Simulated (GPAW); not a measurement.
```
! title: Ballistic transport through a Rh chain with one Ti atom in line, from relaxation to T(E)
! method: GPAW LCAO, PAW setups; Landauer transmission from Green's functions with principal layers (ASE), zero bias (and 2 further levels or steps)
! program: GPAW 26.7.0
! settings of one run: DZP basis, PBE, grid spacing 0.2 Å, smearing width 0.1 eV, energies (-2, 2, 0.025) eV, broadening 0.0001 eV, 1×1×2 SCF mesh, 10 k-points along the leads, period 11.5 Å, temperature 300 K, bias (0.1, 0.2, 0.5, 1, 1.5, 2) V
! cost: 7 runs, 36 min in all on 1 thread of Arm Neoverse V1, shared host (the runs of this entry)
! notes: The leads kept an estimated spacing and the cell its length, so the junction may be under some tension or compression. The geometry comes from the orbital basis, which tends to overbind, and kept the symmetry of the start, so a structure of lower symmetry may lie lower. The run had no spin polarisation, so a magnetic state, which chains and small molecules with open shells often have, wasn’t tested. The currents use the zero-bias T(E) throughout, which holds only while the bias is small against the distance to the nearest feature.
! conductance: 2.01 G₀
! transmission at the Fermi level, mean of the spins: 1.98
CELL_PARAMETERS angstrom
9.00000 0.00000 0.00000
0.00000 9.00000 0.00000
0.00000 0.00000 38.96680
ATOMIC_POSITIONS crystal
Rh 0.50000 0.50000 0.02951
Rh 0.50000 0.50000 0.08854
Rh 0.50000 0.50000 0.14756
Rh 0.50000 0.50000 0.20659
Rh 0.50000 0.50000 0.26561
Rh 0.50000 0.50000 0.32464
Rh 0.50000 0.50000 0.38366
Rh 0.50000 0.50000 0.44612
Ti 0.50000 0.50000 0.50000
Rh 0.50000 0.50000 0.55388
Rh 0.50000 0.50000 0.61634
Rh 0.50000 0.50000 0.67536
Rh 0.50000 0.50000 0.73439
Rh 0.50000 0.50000 0.79341
Rh 0.50000 0.50000 0.85244
Rh 0.50000 0.50000 0.91146
Rh 0.50000 0.50000 0.97049
```

[Logs are printed without paths, hosts, clocks, repeated set-up lines and the standing remarks that a program may print on its own settings, such as how far it seeks lower states.]

[Hosts, paths, dates, database ids (printed as entryN), source tags and the programs' standing remarks are cut or masked in the printed files.]
